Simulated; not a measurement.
# Gaps and forces of random alloy of the polar orthorhombic (Pca2_1) HfO2 with Si on Hf sites line, x = 0.0312 (96 atoms) up the ladder of functionals

Wanted: a ladder of functionals for random alloy of the polar orthorhombic (Pca2_1) HfO2 with Si on Hf sites line, x = 0.0312 (96 atoms) at one geometry.

Main program and level: unnamed code; Kohn-Sham DFT, PBE, PAW (set soft_2), plane waves.

This is a report of a sequence of runs, with most program output left out.

## 1. The structure

The cell holds 96 atoms: 31 Hf, 64 O and 1 Si. Cell: a = 10.517 Å, b = 10.078 Å, c = 10.138 Å, α = 90.0°, β = 90.0°, γ = 90.0°. It derives from HfO2 (polar orthorhombic (Pca2_1) HfO2 with Si on Hf sites) and SiO2, repeated 2×2×2. Polar orthorhombic (Pca2_1) HfO2 with Si on Hf sites: 96 atoms, 1 of 32 Hf sites given to Si at random, cell and internal coordinates interpolated linearly between the end members (Vegard's rule); not relaxed, displaced by a Gaussian of 0.02 Å. Lattice constants are starting values near those of PBE.

Before any run, some limits are plain. The host structure and its lattice constant were typed by rule, without a check against the phase diagram. Sampling is at Γ alone, for a cell whose shortest periodic width is 10 Å. The levels lack spin–orbit coupling, which is large for the heavy elements here.

## 2. Plane-wave single point

The first run fixes the reference, at a cutoff of 420 eV.

Input file input.yaml:

```yaml
crystal:
  lattice:
    - [10.51713, 0.0, 0.0]
    - [0.0, 10.07808, 0.0]
    - [0.0, 0.0, 10.13795]
  atoms:
    - { symbol: Hf, position: [0.01859, 0.13129, 0.12896] }
    - { symbol: Hf, position: [0.48246, 0.36922, 0.37546] }
    - { symbol: Hf, position: [0.26882, 0.36599, 0.13063] }
    - { symbol: Hf, position: [0.23403, 0.1354, 0.37594] }
    - { symbol: O, position: [0.17939, 0.03024, 0.05524] }
    - { symbol: O, position: [0.31791, 0.46866, 0.30127] }
    - { symbol: O, position: [0.43008, 0.47016, 0.05083] }
    - { symbol: O, position: [0.07218, 0.03279, 0.30399] }
    - { symbol: O, position: [0.36521, 0.23064, 0.00426] }
    - { symbol: O, position: [0.13472, 0.26747, 0.25555] }
    - { symbol: O, position: [0.11218, 0.26721, 0.00314] }
    - { symbol: O, position: [0.38489, 0.23067, 0.25448] }
    - { symbol: Hf, position: [0.01338, 0.13297, 0.63327] }
    - { symbol: Hf, position: [0.48591, 0.36712, 0.87825] }
    - { symbol: Hf, position: [0.26408, 0.37086, 0.6301] }
    - { symbol: Hf, position: [0.23329, 0.13288, 0.88414] }
    - { symbol: O, position: [0.18023, 0.03222, 0.55359] }
    - { symbol: O, position: [0.31933, 0.46673, 0.80231] }
    - { symbol: O, position: [0.4296, 0.47016, 0.55466] }
    - { symbol: O, position: [0.07177, 0.03157, 0.80475] }
    - { symbol: O, position: [0.36207, 0.23449, 0.50551] }
    - { symbol: O, position: [0.13593, 0.26897, 0.75435] }
    - { symbol: O, position: [0.11565, 0.27102, 0.50881] }
    - { symbol: O, position: [0.38384, 0.22913, 0.7535] }
    - { symbol: Hf, position: [0.0158, 0.63424, 0.13062] }
    - { symbol: Hf, position: [0.48065, 0.86689, 0.38163] }
    - { symbol: Hf, position: [0.26594, 0.86901, 0.12956] }
    - { symbol: Hf, position: [0.23412, 0.63287, 0.38081] }
    - { symbol: O, position: [0.18038, 0.53124, 0.05168] }
    - { symbol: O, position: [0.32072, 0.96924, 0.30523] }
    - { symbol: O, position: [0.43228, 0.96937, 0.05226] }
    - { symbol: O, position: [0.06879, 0.53184, 0.30315] }
    - { symbol: O, position: [0.36285, 0.73209, 0.00328] }
    - { symbol: O, position: [0.13783, 0.76711, 0.25692] }
    - { symbol: O, position: [0.11427, 0.76918, 0.00234] }
    - { symbol: O, position: [0.38682, 0.73347, 0.25262] }
    - { symbol: Hf, position: [0.01499, 0.63256, 0.62729] }
    - { symbol: Si, position: [0.4851, 0.86918, 0.8783] }
    - { symbol: Hf, position: [0.26617, 0.8649, 0.62992] }
    - { symbol: Hf, position: [0.23143, 0.63473, 0.88081] }
    - { symbol: O, position: [0.17995, 0.52946, 0.55551] }
    - { symbol: O, position: [0.32374, 0.96531, 0.80544] }
    - { symbol: O, position: [0.4331, 0.96967, 0.55063] }
    - { symbol: O, position: [0.07164, 0.53064, 0.80181] }
    - { symbol: O, position: [0.36116, 0.73309, 0.50606] }
    - { symbol: O, position: [0.13531, 0.76903, 0.75224] }
    - { symbol: O, position: [0.11502, 0.76809, 0.50413] }
    - { symbol: O, position: [0.38631, 0.73372, 0.75598] }
    - { symbol: Hf, position: [0.51651, 0.13277, 0.13015] }
    - { symbol: Hf, position: [0.98568, 0.36796, 0.38135] }
    - { symbol: Hf, position: [0.76491, 0.36267, 0.13205] }
    - { symbol: Hf, position: [0.73866, 0.13338, 0.3798] }
    - { symbol: O, position: [0.67974, 0.03076, 0.05303] }
    - { symbol: O, position: [0.81787, 0.46797, 0.30103] }
    - { symbol: O, position: [0.93047, 0.46841, 0.05398] }
    - { symbol: O, position: [0.56967, 0.03296, 0.30342] }
    - { symbol: O, position: [0.86767, 0.22824, 0.00322] }
    - { symbol: O, position: [0.63821, 0.27302, 0.25401] }
    - { symbol: O, position: [0.61358, 0.26755, 0.00713] }
    - { symbol: O, position: [0.88595, 0.23335, 0.25387] }
    - { symbol: Hf, position: [0.51308, 0.13312, 0.63099] }
    - { symbol: Hf, position: [0.98696, 0.36728, 0.87878] }
    - { symbol: Hf, position: [0.76657, 0.36798, 0.63055] }
    - { symbol: Hf, position: [0.73436, 0.1348, 0.88073] }
    - { symbol: O, position: [0.68362, 0.0332, 0.5543] }
    - { symbol: O, position: [0.81691, 0.4702, 0.80383] }
    - { symbol: O, position: [0.93154, 0.47107, 0.55221] }
    - { symbol: O, position: [0.57157, 0.02988, 0.80686] }
    - { symbol: O, position: [0.86097, 0.22851, 0.50124] }
    - { symbol: O, position: [0.63481, 0.26578, 0.75836] }
    - { symbol: O, position: [0.61288, 0.26534, 0.5067] }
    - { symbol: O, position: [0.88538, 0.22955, 0.75623] }
    - { symbol: Hf, position: [0.51669, 0.63164, 0.13278] }
    - { symbol: Hf, position: [0.98475, 0.87071, 0.38099] }
    - { symbol: Hf, position: [0.76846, 0.86772, 0.12759] }
    - { symbol: Hf, position: [0.73916, 0.63142, 0.37961] }
    - { symbol: O, position: [0.67867, 0.5306, 0.05348] }
    - { symbol: O, position: [0.82038, 0.97031, 0.30654] }
    [... 12 atom lines left out ...]
    - { symbol: O, position: [0.93159, 0.97206, 0.5545] }
    - { symbol: O, position: [0.57168, 0.52926, 0.80129] }
    - { symbol: O, position: [0.86076, 0.73445, 0.504] }
    - { symbol: O, position: [0.63916, 0.76645, 0.75364] }
    - { symbol: O, position: [0.61368, 0.76983, 0.50462] }
    - { symbol: O, position: [0.8869, 0.73203, 0.75485] }
kpoints:
  mp_grid: { grid: [1, 1, 1] }
hamiltonian:
  xc: pbe
scf:
  occupations: { method: gaussian, width: 0.05 }
output:
  forces: true
  stress: true
  populations: true
  dos:
    method: { smearing: { sigma: 0.08 } }
    de: 0.1
    projected: { site_lists: { Hf: [Hf], O: [O], Si: [Si] } }
  eigenvalues: true
  write_density: true
  write_potential: true
  volumetric_format: npy
```

Command:

```sh
dft run input.yaml --threads 4 --pin off --max-ram 8192MiB --backend cpu --events-out ev --progress --plain --runs-dir out
```

The job ended after 51 s (4 threads of Arm Neoverse V1, shared host; peak memory 2.1 GiB; 3.2 min of CPU time).

The run gave:

```
free energy                                      : -524477.2802 eV
free energy per atom                             : -5463.3050 eV/atom
SCF cycles                                       : 10
pressure                                         : 3.988 GPa
r.m.s. force component                           : 0.5657 eV/Å
longest force                                    : 3.101 eV/Å
Fermi energy                                     : 15.94 eV
gap (highest filled to lowest empty level) : 2.568 eV
spilling of the projection                       : 0.002567
```

The r.m.s. force component of 0.57 eV/Å and the pressure of 4.0 GPa set the scale for the differences below.

## 3. Functional HSE06

HSE06 mixes in a quarter of exact exchange at short range, which counters self-interaction, at a higher cost.

This step: Kohn-Sham DFT, HSE06, PAW (set soft_2), plane waves.

Edit input.yaml of step 2 so:

```diff
@@ -10,3 +10,3 @@
 hamiltonian:
-  xc: pbe
+  xc: hse06
 scf:
@@ -22,4 +22 @@
   eigenvalues: true
-  write_density: true
-  write_potential: true
-  volumetric_format: npy
```

Wall time 15 min (4 threads); peak memory 5.7 GiB.

The program notes that the exchange threshold is loose for the stress and the SCF threshold is loose for the stress.

Forces differ from the reference by 68 meV/Å r.m.s., 12 % of their size; the pressure by -6.0 GPa and the gap by +1.5 eV. It took 15 min and 25 cycles; the reference's time can't be set against it, since the two runs asked for unlike analyses.

Read from the output:

* free energy: -524482.8038 eV
* free energy per atom: -5463.3625 eV/atom
* SCF cycles: 25
* pressure: -1.967 GPa
* r.m.s. force component: 0.6055 eV/Å
* longest force: 3.481 eV/Å
* Fermi energy: 15.59 eV
* gap (highest filled to lowest empty level): 4.055 eV
* spilling of the projection: 0.0029

Length of the force by element and coordination:

| element | coordination | atoms | mean length of the force (eV/Å) | spread | least | most |
| --- | --- | --- | --- | --- | --- | --- |
| Hf | all | 31 | 1.07 | 0.448 | 0.298 | 1.85 |
| O | all | 64 | 0.741 | 0.611 | 0.105 | 3.48 |
| O | 3 | 34 | 0.750 | 0.637 | 0.105 | 3.48 |
| O | 4 | 30 | 0.730 | 0.580 | 0.220 | 2.99 |
| Si | all | 1 | 2.24 | 0 | 2.24 | 2.24 |

Löwdin charges by element and coordination (they lack the spilled electrons, 0.036 e an atom on average):

| element | coordination | atoms | mean charge (e) | spread | least | most |
| --- | --- | --- | --- | --- | --- | --- |
| Hf | all | 31 | 1.58 | 0.0084 | 1.56 | 1.60 |
| O | all | 64 | -0.734 | 0.009 | -0.755 | -0.708 |
| O | 3 | 34 | -0.734 | 0.0091 | -0.755 | -0.720 |
| O | 4 | 30 | -0.735 | 0.0088 | -0.748 | -0.708 |
| Si | all | 1 | 1.48 | 0 | 1.48 | 1.48 |

Density of states as counts of states in windows of 1 eV (from the Fermi level), total and the larger projections:

| from (eV) | to (eV) | total | O p | Hf d |
| --- | --- | --- | --- | --- |
| -14 | -10 | 0.0 | 0.0 | 0.0 |
| -10 | -9 | 2.0 | 1.1 | 0.2 |
| -9 | -8 | 2.6 | 1.8 | 0.6 |
| -8 | -7 | 33.1 | 23.7 | 6.8 |
| -7 | -6 | 79.7 | 58.0 | 17.7 |
| -6 | -5 | 58.2 | 46.3 | 7.8 |
| -5 | -4 | 70.3 | 60.0 | 7.1 |
| -4 | -3 | 79.0 | 70.3 | 6.0 |
| -3 | -2 | 58.5 | 55.0 | 2.2 |
| -2 | -1 | 0.6 | 0.5 | 0.0 |
| -1 | 1 | 0.0 | 0.0 | 0.0 |
| 1 | 2 | 0.7 | 0.2 | 0.1 |
| 2 | 3 | 1.3 | 0.4 | 0.2 |
| 3 | 4 | 3.7 | 0.3 | 3.2 |
| 4 | 5 | 49.7 | 4.0 | 43.0 |

The curve was stored every 0.10 eV, coarse against its broadening of 0.08 eV, so these counts are rough.

Between -26 and -14 eV lie 562 more states.

The stored curve holds about 946 of the 1194 electrons; the rest, give or take the few that broadening carries across the Fermi level, lie in deeper levels below its range.

The levels nearest the highest filled one (over half full), pooled over k-points and spins:

| level less the highest filled one (eV) | occupation |
| --- | --- |
| -0.322 | 2 |
| -0.221 | 2 |
| -0.213 | 2 |
| -0.136 | 2 |
| -0.103 | 2 |
| 0 | 2 |
| 4.05 | 0 |
| 5.99 | 0 |
| 6.01 | 0 |
| 6.06 | 0 |
| 6.13 | 0 |
| 6.15 | 0 |

## 4. Functional r2SCAN (500 eV)

The meta-GGA r2SCAN uses the kinetic energy density as well as the density and its gradient. Besides, the cutoff goes from 420 to 500 eV.

This step: Kohn-Sham DFT, r2SCAN, PAW (set soft_2), plane waves.

Edit input.yaml of step 3 so:

```diff
@@ -10,3 +10,3 @@
 hamiltonian:
-  xc: hse06
+  xc: r2scan
 scf:
```

It took 82 s on 4 threads; peak memory 3.7 GiB; 5.3 min of CPU time.

Forces differ from the reference by 37 meV/Å r.m.s., 6.6 % of their size; the pressure by -5.8 GPa and the gap by +0.54 eV. It took 82 s and 10 cycles; the reference's time can't be set against it, since the two runs asked for unlike analyses.

## 5. Functional LDA

LDA has no gradient correction and tends to overbind.

This step: Kohn-Sham DFT, LDA, PAW (set soft_2), plane waves.

Edit input.yaml of step 4 so:

```diff
@@ -10,3 +10,3 @@
 hamiltonian:
-  xc: r2scan
+  xc: lda
 scf:
```

Run time: 45 s. Hardware: 4 threads; peak memory 2 GiB; 2.9 min of CPU time.

Forces differ from the reference by 67 meV/Å r.m.s., 12 % of their size; the pressure by -14 GPa and the gap by -0.091 eV.

## 6. Functional PBEsol

PBEsol restores the gradient expansion of exchange for slowly varying densities and usually gives shorter bonds in solids than PBE.

This step: Kohn-Sham DFT, PBEsol, PAW (set soft_2), plane waves.

Edit input.yaml of step 5 so:

```diff
@@ -10,3 +10,3 @@
 hamiltonian:
-  xc: lda
+  xc: pbesol
 scf:
```

Run time: 47 s. Hardware: 4 threads; peak memory 2.1 GiB; 3 min of CPU time.

Forces differ from the reference by 36 meV/Å r.m.s., 6.3 % of their size; the pressure by -7.7 GPa and the gap by -0.024 eV.

## 7. Another try, on a changed input

A doubtful change is made on purpose, to see how the program answers.

This step: Kohn-Sham DFT, PBE, PAW (set soft_2), localised support functions (medium).

input.yaml, the sections that differ from step 6:

```yaml
hamiltonian:
  xc: pbe
scf:
  occupations: { method: gaussian, width: 0.05 }
  eigensolver: { kind: { support_functions: { accuracy: medium, spacing: 0.6 } } }
  max_iter: 100
output:
  forces: true
# crystal, kpoints: as in step 6
```

Elapsed: 3.2 min, on 4 threads; peak memory 2.7 GiB.

Residual by cycle:

cycle, log10 residual and a bar from the least value:
```
        1        3.5 ##############################
        2        2.5 ###########################
        4        1.1 ######################
        5        0.4 ####################
        7       -1.2 ###############
        8       -1.9 ############
       10       -3.5 #######
       11       -4.3 ####
       13       -5.0 ##
       14       -5.2 #
       16       -5.6 
       17       -5.6
```

The run was cut off at its time limit.

After 17 cycles the residual stands at 2.7e-6.

The change made on purpose: support_functions.accuracy = "medium" and support_functions.spacing = 0.6.

## 8. The ladder side by side

Each row is set against the plane-wave reference (Kohn-Sham DFT, PBE, PAW (set soft_2), plane waves; r.m.s. force component 0.566 eV/Å). Times are for 4 threads of Arm Neoverse V1, shared host. The reference's time includes grids, which some other runs skip.

| run | Δ force, r.m.s. (meV/Å) | share of r.m.s. force (%) | Δ pressure (GPa) | Δ gap (eV) | cycles | time | host memory (GiB) |
| --- | --- | --- | --- | --- | --- | --- | --- |
| reference | - | - | - | - | 10 | 51 s | 2.1 |
| functional HSE06 | 68.4 | 12.1 | -5.96 | 1.49 | 25 | 15 min | 5.7 |
| functional r2SCAN (500 eV) | 37.2 | 6.57 | -5.81 | 0.536 | 10 | 82 s | 3.7 |
| functional LDA | 66.8 | 11.8 | -14.0 | -0.0912 | 10 | 45 s | 2.0 |
| functional PBEsol | 35.7 | 6.31 | -7.65 | -0.0237 | 10 | 47 s | 2.1 |

## 9. What the reference run shows

The comparisons rest on this run, so its electronic structure is set out here.

Neighbours are counted within 2.82 Å (O-Hf), 2.16 Å (O-Si).

Length of the force by element and coordination:

| element | coordination | atoms | mean length of the force (eV/Å) | spread | least | most |
| --- | --- | --- | --- | --- | --- | --- |
| Hf | all | 31 | 1.03 | 0.423 | 0.288 | 1.75 |
| O | all | 64 | 0.693 | 0.545 | 0.158 | 3.10 |
| O | 3 | 34 | 0.710 | 0.560 | 0.165 | 3.10 |
| O | 4 | 30 | 0.674 | 0.526 | 0.158 | 2.67 |
| Si | all | 1 | 1.99 | 0 | 1.99 | 1.99 |

Löwdin charges by element and coordination (they lack the spilled electrons, 0.032 e an atom on average):

| element | coordination | atoms | mean charge (e) | spread | least | most |
| --- | --- | --- | --- | --- | --- | --- |
| Hf | all | 31 | 1.44 | 0.0075 | 1.42 | 1.45 |
| O | all | 64 | -0.670 | 0.0083 | -0.689 | -0.649 |
| O | 3 | 34 | -0.669 | 0.0086 | -0.689 | -0.655 |
| O | 4 | 30 | -0.672 | 0.0077 | -0.683 | -0.649 |
| Si | all | 1 | 1.38 | 0 | 1.38 | 1.38 |

States in the cell by windows of 1 eV, zero at the Fermi level; the larger projections on atomic orbitals stand beside the total:

| from (eV) | to (eV) | total | O p | Hf d | Hf f |
| --- | --- | --- | --- | --- | --- |
| -14 | -13 | 0.0 | 0.0 | 0.0 | 0.0 |
| -13 | -12 | 1.8 | 0.0 | 0.0 | 1.8 |
| -12 | -11 | 432.2 | 1.5 | 0.2 | 429.8 |
| -11 | -9 | 0.0 | 0.0 | 0.0 | 0.0 |
| -9 | -8 | 2.0 | 1.0 | 0.2 | 0.0 |
| -8 | -7 | 0.3 | 0.2 | 0.1 | 0.0 |
| -7 | -6 | 31.5 | 22.0 | 6.9 | 0.1 |
| -6 | -5 | 85.2 | 60.5 | 20.1 | 0.3 |
| -5 | -4 | 62.7 | 49.4 | 8.8 | 0.3 |
| -4 | -3 | 78.5 | 66.6 | 8.5 | 0.4 |
| -3 | -2 | 85.6 | 76.5 | 6.3 | 0.4 |
| -2 | -1 | 38.2 | 36.1 | 1.2 | 0.1 |
| -1 | 1 | 0.0 | 0.0 | 0.0 | 0.0 |
| 1 | 2 | 2.0 | 0.7 | 0.3 | 0.0 |
| 2 | 3 | 0.6 | 0.1 | 0.5 | 0.0 |
| 3 | 4 | 52.7 | 4.9 | 45.2 | 0.0 |
| 4 | 5 | 67.0 | 8.8 | 51.5 | 0.0 |

The curve was stored every 0.100 eV, coarse against its broadening of 0.08 eV, so these counts are rough.

Between -26 and -14 eV lie 128 more states.

The stored curve holds about 946 of the 1194 electrons; the rest, give or take the few that broadening carries across the Fermi level, lie in deeper levels below its range.

The levels nearest the highest filled one (over half full), pooled over k-points and spins:

| level less the highest filled one (eV) | occupation |
| --- | --- |
| -0.302 | 2 |
| -0.216 | 2 |
| -0.199 | 2 |
| -0.133 | 2 |
| -0.0994 | 2 |
| 0 | 2 |
| 2.57 | 0 |
| 4.34 | 0 |
| 4.36 | 0 |
| 4.41 | 0 |
| 4.46 | 0 |
| 4.48 | 0 |

Electrostatic potential energy in the ac plane at fractional y = 0.865, with atoms of Hf and Si within 0.2 Å of it. With pseudopotentials it is smooth inside the atoms' cores, unlike the true potential.

Ten even steps from '0' (-26 eV) to '9' (20 eV), each cell a mean:
```
468999999999876679999999998754
026899999998620037999999997410
005899999998500006899999997201
026899999998600027999999997400
358999999999853468999999998743
789999988899988889999988899887
999998654578999999998654578999
999986200147999999986200147999
999985001027999999985001027899
999986100037999999986100037999
999998532468999999998532468999
889999877789888899999877889988
468999999998754468999999998754
026899999997410026899999997410
004899999987201005899999997301
015899999997300016899999997400
357999999998743368999999998742
789999988899887789999988899887
999998654578999999998754578999
999986200147999999987300147999
999985101027999999985101027899
999986100037999999986100037999
999997532468999999998532368999
899999877889999999999877789888
```
Columns run along a (10.5 Å; values clipped at the 3rd and 97th percentile), rows up along c (10.1 Å). Atoms in or near the plane, at fractional coordinates: Hf at (0.48, 0.38), Hf at (0.27, 0.13), Si at (0.49, 0.88), Hf at (0.27, 0.63), Hf at (0.98, 0.38), Hf at (0.77, 0.13), Hf at (0.98, 0.88), Hf at (0.77, 0.63).

[end of part 1 of 2]

[Logs are printed without paths, hosts, clocks, repeated set-up lines and the standing remarks that a program may print on its own settings, such as how far it seeks lower states.]

[Hosts, paths, dates, database ids (printed as entryN), source tags and the programs' standing remarks are cut or masked in the printed files.]
